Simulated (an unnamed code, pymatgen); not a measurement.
**What does KRuCl6 look like in a diffractometer?**

```cif
data_sample
_cell_length_a 9.01056
_cell_length_b 9.01056
_cell_length_c 8.31329
_cell_angle_alpha 90.0000
_cell_angle_beta 90.0000
_cell_angle_gamma 120.0000
_space_group_name_H-M_alt 'R-3m'
_space_group_IT_number 166
loop_
_space_group_symop_operation_xyz
  'x,y,z'
  '-x,-y,-z'
  '-y,x-y,z'
  'y,-x+y,-z'
  '-x+y,-x,z'
  'x-y,x,-z'
  'y,x,-z'
  '-y,-x,z'
  'x-y,-y,-z'
  '-x+y,y,z'
  '-x,-x+y,-z'
  'x,x-y,z'
  'x+666667/1000000,y+333333/1000000,z+333333/1000000'
  '-x+666667/1000000,-y+333333/1000000,-z+333333/1000000'
  '-y+666667/1000000,x-y+333333/1000000,z+333333/1000000'
  'y+666667/1000000,-x+y+333333/1000000,-z+333333/1000000'
  '-x+y+666667/1000000,-x+333333/1000000,z+333333/1000000'
  'x-y+666667/1000000,x+333333/1000000,-z+333333/1000000'
  'y+666667/1000000,x+333333/1000000,-z+333333/1000000'
  '-y+666667/1000000,-x+333333/1000000,z+333333/1000000'
  'x-y+666667/1000000,-y+333333/1000000,-z+333333/1000000'
  '-x+y+666667/1000000,y+333333/1000000,z+333333/1000000'
  '-x+666667/1000000,-x+y+333333/1000000,-z+333333/1000000'
  'x+666667/1000000,x-y+333333/1000000,z+333333/1000000'
  'x+333333/1000000,y+666667/1000000,z+666667/1000000'
  '-x+333333/1000000,-y+666667/1000000,-z+666667/1000000'
  '-y+333333/1000000,x-y+666667/1000000,z+666667/1000000'
  'y+333333/1000000,-x+y+666667/1000000,-z+666667/1000000'
  '-x+y+333333/1000000,-x+666667/1000000,z+666667/1000000'
  'x-y+333333/1000000,x+666667/1000000,-z+666667/1000000'
  'y+333333/1000000,x+666667/1000000,-z+666667/1000000'
  '-y+333333/1000000,-x+666667/1000000,z+666667/1000000'
  'x-y+333333/1000000,-y+666667/1000000,-z+666667/1000000'
  '-x+y+333333/1000000,y+666667/1000000,z+666667/1000000'
  '-x+333333/1000000,-x+y+666667/1000000,-z+666667/1000000'
  'x+333333/1000000,x-y+666667/1000000,z+666667/1000000'
loop_
_atom_site_label
_atom_site_type_symbol
_atom_site_fract_x
_atom_site_fract_y
_atom_site_fract_z
_atom_site_occupancy
  Ru1 Ru 0.000000 0.000000 0.000000 1
  K1 K 0.000000 0.000000 0.500000 1
  Cl1 Cl 0.42792 0.21396 0.49254 1
```

The structure is made up (other elements in a known structure type) and was relaxed with DFT (PBEsol) in that symmetry; it need not be stable.

Give the powder pattern for Cu Kα (mean) X-rays, λ = 1.54184 Å, 2θ from 0° to 55° (lines of intensity 2 or more; no thermal factor).

| 2θ (°) | d (Å) | I | hkl |
| --- | --- | --- | --- |
| 15.575 | 5.6896 | 66.5 | 101 |
| 19.705 | 4.5053 | 59.8 | 110 |
| 24.261 | 3.6686 | 33.8 | 012 |
| 25.214 | 3.5320 | 42.6 | 021 |
| 31.447 | 2.8448 | 2.6 | 202 |
| 32.204 | 2.7796 | 9.0 | 211 |
| 32.306 | 2.7711 | 8.3 | 003 |
| 37.386 | 2.4054 | 100.0 | 122 |
| 38.127 | 2.3604 | 8.9 | 113 |
| 40.026 | 2.2526 | 19.8 | 220 |
| 43.194 | 2.0945 | 15.8 | 131 |
| 45.147 | 2.0083 | 3.6 | 104 |
| 47.356 | 1.9196 | 3.6 | 312 |
| 47.969 | 1.8965 | 18.6 | 033 |
| 49.704 | 1.8343 | 2.3 | 024 |
| 51.766 | 1.7660 | 11.4 | 042 |
| 52.272 | 1.7501 | 10.2 | 321 |
| 53.838 | 1.7028 | 10.3 | 410 |
| 53.972 | 1.6989 | 32.0 | 214 |

The strongest lines are 122 at 37.39°, 101 at 15.57° and 110 at 19.70°. Calculated with pymatgen: kinematic powder X-ray diffraction, neutral independent atoms without anomalous dispersion, Lorentz-polarisation factor of an unpolarised beam without monochromator. In this Laue class inequivalent planes fall at the same angle; a line is named by one strong member, which may differ between radiations.

Intensity goes as |F|² × multiplicity × Lorentz-polarisation factor, with F = Σ f exp(−B s²) × Σ exp 2πi(hx + ky + lz) over the elements, s = sin θ/λ (f in electrons):

| hkl | s (Å⁻¹) | Ru: f·T × phase sum | K: f·T × phase sum | Cl: f·T × phase sum | abs F | m | LP | I |
| --- | --- | --- | --- | --- | --- | --- | --- | --- |
| 122 | 0.208 | 34.55 × (3.00) | 13.44 × (3.00) | 11.76 × (10.30) | 265.1 | 12 | 16.8 | 100.0 |
| 131 | 0.239 | 32.99 × (3.00) | 12.54 × (-3.00) | 10.91 × (5.72) | 123.7 | 12 | 12.2 | 15.8 |
| 021 | 0.142 | 38.33 × (3.00) | 15.51 × (-3.00) | 13.88 × (6.61) | 160.2 | 6 | 39.1 | 42.6 |

For 122, |F| is 75 % of what all atoms in phase would give; for 131 it is 37 %.

What the underlying runs cost (KRuCl6), all on 4 threads of Arm Neoverse V1, shared host:

| program | run | level | atoms | k-mesh | cutoff | wall time |
| --- | --- | --- | --- | --- | --- | --- |
| pymatgen | X-ray powder pattern | – | – | – | – | 1.6 s |
| unnamed code | cell relaxation | PBEsol | 8 | 5×5×5 | 420 eV | 29 s |

[Logs are printed without paths, hosts, clocks, repeated set-up lines and the standing remarks that a program may print on its own settings, such as how far it seeks lower states.]

[A formula made up here can match a known compound.]
